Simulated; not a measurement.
# CsPbCl3 (model cell, started as cubic perovskite with Pb in the octahedra): following an unstable mode, part 2 of 3

Aim: this structure of CsPbCl3 (model cell, started as cubic perovskite with Pb in the octahedra) is to be tested for unstable modes, and one is followed downhill.

DFT PBEsol, scalar-relativistic, plane waves, PAW.

So far. Step 4 (The mode frozen in, largest atomic shift 0.22 Å): The run ends at a pressure of 0.05 GPa, with forces up to 0.023 eV/Å. Step 5 (Energy along the mode, all amplitudes (two of the runs …): The lowest of the steps tried is at 0.22 Å, 0.948 meV/atom below the parent; the bottom of the well need not coincide with a step.

## (6) Relaxation from the frozen mode

Starting from the lowest point found, all atoms and the cell are let go, so that strain and other modes of the same symmetry can join in.

Contents of input.yaml:

```yaml
crystal:
  lattice:
    - [5.6255042697, 0.0, 0.0]
    - [0.0, 5.6255042697, 0.0]
    - [0.0, 0.0, 5.6255042697]
  atoms:
    - { symbol: Cs, position: [0.0, 0.021453054, 0.021453054] }
    - { symbol: Pb, position: [0.5, 0.4963118546, 0.4963118546] }
    - { symbol: Cl, position: [0.5, 0.4723467472, -0.0035663888] }
    - { symbol: Cl, position: [0.5, -0.0035663888, 0.4723467472] }
    - { symbol: Cl, position: [0.0, 0.4723467472, 0.4723467472] }
kpoints:
  mp_grid: { grid: [4, 4, 4] }
hamiltonian:
  xc: pbesol
scf:
  occupations: { method: fixed }
output:
  forces: true
  stress: true
  eigenvalues: true
relax:
  adjacent_minimum: "off"
  f_tol: 0.002
  max_steps: 120
  cell: { stress_tol: 0.03 }
```

On the command line:

```
$ dft run input.yaml --threads 8 --pin off --max-ram 14336MiB --backend cpu --events-out ev --progress --plain --runs-dir out
```

Numbers of over 12 decimals in the logs are rounded to 6 here.

Log:

```text
[...]
Crystal: 5 atoms, lattice volume = 178.026 Å³
Basis set: ecut = 420 eV, 3431 PW (Γ), exchange–correlation on 80×80×80 points (8 copies of the dense FFT grid, shifted against one another)
Bands: 27, of which v1, the nominal top of the filled ones, is band 22 counted from 1 (21 counted from 0)
Symmetry: 4 space group operations
[...]
k-points: 21 of 64 (time reversal used)
[...]
SCF iter   1: F=—  HF=-20530.614135 eV  |F-HF|=—  |Δ(HF+E_count)|=         —  Δρ=2.98e-3  dr2=2.49e-2  ethr=1.77e-3  ⟨swp⟩=5.0  Hψ=2368  notcnv=0  defer=55
[...]
SCF iter   6: F=-20530.606138 eV  HF=-20530.606138 eV  |F-HF|=1.40e-8  |Δ(HF+E_count)|=   1.09e-6  Δρ=2.11e-6  dr2=1.24e-8  ethr=2.27e-10  ⟨swp⟩=13.4  Hψ=3597  notcnv=0
SCF 1 converged in 6 iterations: F = -20530.606138 eV  dr2 = 1.24e-8
[...]
relax step   1: F+E_penalty+E_count = -20530.60613838 eV  Δ(F+E_penalty+E_count) = +0.000e0 eV  max|allowed force component| = 1.609e-2 eV/Å  Δτ_max = 0.0000 Å  P = +0.047 GPa  Ω = 178.026 Å³  (6 SCF iters, dr2 threshold 1.00e-7 eV, accepted)
Crystal: 5 atoms, lattice volume = 178.330 Å³
[...]
iter 1 solved again at ethr=1.37e-6 eV; its pass at ethr=3.10e-3 eV (dr2=6.03e-4 eV) is discarded
[...]
SCF iter   5: F=-20530.607038 eV  HF=-20530.607038 eV  |F-HF|=2.31e-8  |Δ(HF+E_count)|=   3.06e-7  Δρ=2.73e-6  dr2=1.60e-8  ethr=1.16e-10  ⟨swp⟩=11.3  Hψ=3708  notcnv=0
SCF 2 converged in 5 iterations: F = -20530.607038 eV  dr2 = 1.60e-8
relax step   2: F+E_penalty+E_count = -20530.60703815 eV  Δ(F+E_penalty+E_count) = -8.998e-4 eV  max|allowed force component| = 9.192e-3 eV/Å  Δτ_max = 0.0120 Å  P = +0.024 GPa  Ω = 178.330 Å³  energy of the carried Pulay correction = -8.825e-6 eV  (5 SCF iters, dr2 threshold 5.11e-8 eV, accepted)
Crystal: 5 atoms, lattice volume = 178.739 Å³
Basis set: ecut = 420 eV, 3459 PW (Γ), exchange–correlation on 80×80×80 points (8 copies of the dense FFT grid, shifted against one another)
[...]
SCF iter   6: F=-20530.607926 eV  HF=-20530.607926 eV  |F-HF|=6.00e-9  |Δ(HF+E_count)|=   1.27e-7  Δρ=1.19e-6  dr2=2.93e-9  ethr=4.42e-11  ⟨swp⟩=12.0  Hψ=3427  notcnv=0
SCF 3 converged in 6 iterations: F = -20530.607926 eV  dr2 = 2.93e-9
relax step   3: F+E_penalty+E_count = -20530.60792599 eV  Δ(F+E_penalty+E_count) = -8.878e-4 eV  max|allowed force component| = 8.234e-3 eV/Å  Δτ_max = 0.0237 Å  P = -0.005 GPa  Ω = 178.739 Å³  energy of the carried Pulay correction = -2.066e-5 eV  (6 SCF iters, dr2 threshold 1.95e-8 eV, accepted)
[...]
relax step   4: F+E_penalty+E_count = -20530.60839799 eV  Δ(F+E_penalty+E_count) = -4.720e-4 eV  max|allowed force component| = 8.720e-3 eV/Å  Δτ_max = 0.0275 Å  P = +0.003 GPa  Ω = 178.861 Å³  energy of the carried Pulay correction = -2.421e-5 eV  (7 SCF iters, dr2 threshold 4.24e-9 eV, accepted)
[...]
relax step   5: F+E_penalty+E_count = -20530.60850509 eV  Δ(F+E_penalty+E_count) = -1.071e-4 eV  max|allowed force component| = 4.328e-3 eV/Å  Δτ_max = 0.0060 Å  P = -0.012 GPa  Ω = 178.976 Å³  energy of the carried Pulay correction = -2.754e-5 eV  (6 SCF iters, dr2 threshold 4.75e-9 eV, accepted)
[...]
relax step   6: F+E_penalty+E_count = -20530.60860473 eV  Δ(F+E_penalty+E_count) = -9.965e-5 eV  max|allowed force component| = 1.108e-3 eV/Å  Δτ_max = 0.0131 Å  P = -0.000 GPa  Ω = 178.978 Å³  energy of the carried Pulay correction = -2.757e-5 eV  (7 SCF iters, dr2 threshold 1.17e-9 eV, accepted)
[...]
relax step   7: F+E_penalty+E_count = -20530.60861152 eV  Δ(F+E_penalty+E_count) = -6.785e-6 eV  max|allowed force component| = 7.618e-4 eV/Å  Δτ_max = 0.0050 Å  P = -0.001 GPa  Ω = 179.005 Å³  energy of the carried Pulay correction = -2.837e-5 eV  (7 SCF iters, accepted)
[...]
SCF iter   1: F=—  HF=-20530.608640 eV  |F-HF|=—  |Δ(HF+E_count)|=         —  Δρ=1.13e-5  dr2=1.53e-8  ethr=1.32e-7  ⟨swp⟩=3.1  Hψ=4025  notcnv=0  defer=62
eigensolver tolerance schedule: the retry pair's looser diagonalisation over-reported the residual by 3791.15 of it (diagonalisation noise at 0.19 of the residual, at the tolerance the schedule requests for it); recorded, not acted on — ethr = c·dr2/N_el stays at c = 1.0e-1
[...]
SCF iter   2: F=—  HF=-20530.608643 eV  |F-HF|=—  |Δ(HF+E_count)|=   2.49e-6  Δρ=5.69e-6  dr2=3.35e-9  ethr=3.49e-11  ⟨swp⟩=2.9  Hψ=1162  notcnv=0  defer=56
[...]
SCF iter   4: F=-20530.608644 eV  HF=-20530.608644 eV  |F-HF|=2.55e-11  |Δ(HF+E_count)|=   3.64e-8  Δρ=4.31e-8  dr2=1.34e-12  ethr=1.00e-12  ⟨swp⟩=14.1  Hψ=4303  notcnv=0
SCF 8 converged in 4 iterations: F = -20530.608644 eV  dr2 = 1.34e-12
relax step   8: F+E_penalty+E_count = -20530.60864426 eV  Δ(F+E_penalty+E_count) = -3.274e-5 eV  max|allowed force component| = 7.611e-4 eV/Å  Δτ_max = 0.0000 Å  P = -0.001 GPa  Ω = 179.005 Å³  stress off target by 5.09e-3 GPa  SCF on the basis re-selected at this cell (its energy is not comparable with the rows above)  (4 SCF iters)
basis re-selected at this cell: Δ(F+E_penalty+E_count) = -3.274e-5 eV, ΔP = +0.000 GPa vs the last step (what re-selecting the basis moved, of the pressure what is left beyond the Pulay correction that the steps carried, after the strain that the cell walked since its last selection, with what the two solves' SCF thresholds leave and, on support functions, any second-order correction that the steps lacked; it is no m [...]
SCF converged after 4 iterations
Free energy (F): -20530.608644 eV
[...]
Internal energy: -20530.608644 eV  (E = F + TS)
E sigma→0 (E₀):  -20530.608644 eV
Fermi energy:    3.619398 eV
[...]
--- Forces (eV/Å), atoms counted from 1 ---
  atom   1  Cs    -0.00000000     0.00007914     0.00007914
  atom   2  Pb    -0.00000000     0.00035770     0.00035770
  atom   3  Cl     0.00000000     0.00017727    -0.00076111
  atom   4  Cl     0.00000000    -0.00076111     0.00017727
  atom   5  Cl     0.00000000     0.00014702     0.00014702
  max |Σ_I F_I| component: 2.08e-8 eV/Å
--- Stress (GPa, compression-positive) ---
        0.000383       0.000000      -0.000000
        0.000000      -0.001908      -0.003186
       -0.000000      -0.003186      -0.001908
  P = ⅓ Tr σ = -0.0011 GPa (-0.011 kbar)
--- Band table (eV; the first three rows and the last of 21) ---
  k-point 0: bands = [... 18 lower, 1.2464, 1.3401, 1.3552, 1.3912, 7.1025, 8.1968, 8.2511, 8.9211, ... 1 higher]
  k-point 1: bands = [... 18 lower, 1.2212, 1.3018, 1.3079, 1.4738, 7.5670, 8.2372, 8.5808, 8.6794, ... 1 higher]
  k-point 2: bands = [... 18 lower, 1.2144, 1.2478, 1.2797, 2.1182, 6.6781, 8.4788, 8.9352, 8.9968, ... 1 higher]
  k-point 20: bands = [... 18 lower, 1.6262, 1.6550, 1.6787, 3.6194, 5.6273, 5.6356, 5.7399, 8.8249, ... 1 higher]
--- Relaxed structure (7 steps of the walk, 7 accepted, 1 SCFs on fresh bases) ---
  F+E_penalty+E_count = -20530.60864426 eV   max|allowed force component| = 7.611e-4 eV/Å   (the final SCF, on the basis selected at the relaxed cell)
  cell:  # Å, volume = 179.0052 Å³
    - [5.632939, 0, 0]
    - [0, 5.637358, 0.038889]
    - [0, 0.038889, 5.637358]
  atoms:
    - { symbol: Cs, position: [0, 0.032128, 0.032128] }
    - { symbol: Pb, position: [0.500000, 0.492723, 0.492723] }
    - { symbol: Cl, position: [0.500000, 0.463072, -0.00782208] }
    - { symbol: Cl, position: [0.500000, -0.00782208, 0.463072] }
    - { symbol: Cl, position: [0, 0.478791, 0.478791] }
```

It took 21 s on 8 threads of AMD EPYC 7R43, shared host; peak memory 0.68 GiB; 2 min of CPU time.

The steps of the relaxation:

| step | energy less that of the first step (eV) | largest force component (eV/Å) | pressure (GPa) | volume (Å³) |
| --- | --- | --- | --- | --- |
| 1 | 0.0000 | 0.0161 | 0.05 | 178.03 |
| 2 | -0.0009 | 0.0092 | 0.02 | 178.33 |
| 3 | -0.0018 | 0.0082 | 0.00 | 178.74 |
| 4 | -0.0023 | 0.0087 | 0.00 | 178.86 |
| 5 | -0.0024 | 0.0043 | -0.01 | 178.98 |
| 6 | -0.0025 | 0.0011 | 0.00 | 178.98 |
| 7 | -0.0025 | 0.0008 | 0.00 | 179.01 |
| 8* | -0.0025 | 0.0008 | 0.00 | 179.01 |

Relaxation steps marked * repeat the geometry before them on a plane-wave basis chosen anew for their cell, so energy and pressure can jump there.

Forces are held to the 4 operations that the run works with; a distortion that breaks them can't arise in this run.

| conventional cell, symmetrised | before | after | change |
| --- | --- | --- | --- |
| a (Å) | 5.626 | 5.633 | +0.1 % |
| b (Å) | 7.956 | 7.917 | -0.5 % |
| c (Å) | 7.956 | 8.027 | +0.9 % |
| volume (Å³/atom) | 35.61 | 35.80 | +0.5 % |

The atoms that moved most (Å, as changes of fractional coordinates times the final cell):

| atom | dx | dy | dz | length |
| --- | --- | --- | --- | --- |
| Cs1 | 0.000 | 0.061 | 0.061 | 0.086 |
| Cl4 | 0.000 | -0.024 | -0.052 | 0.058 |
| Cl3 | 0.000 | -0.052 | -0.024 | 0.058 |
| Cl5 | 0.000 | 0.037 | 0.037 | 0.052 |
| Pb2 | 0.000 | -0.020 | -0.020 | 0.029 |

This step gave:

```yaml
pressure: -0.001144 GPa
gap_on_the_k_mesh: 2.008 eV
volume_per_atom: 35.80 Å³
```

The distorted start has space group Amm2; the relaxation ends in Amm2.

(Part 2 of 3 ends here.)

[Logs are printed without paths, hosts, clocks, repeated set-up lines and the standing remarks that a program may print on its own settings, such as how far it seeks lower states.]

[Hosts, paths, dates, database ids (printed as entryN), source tags and the programs' standing remarks are cut or masked in the printed files.]
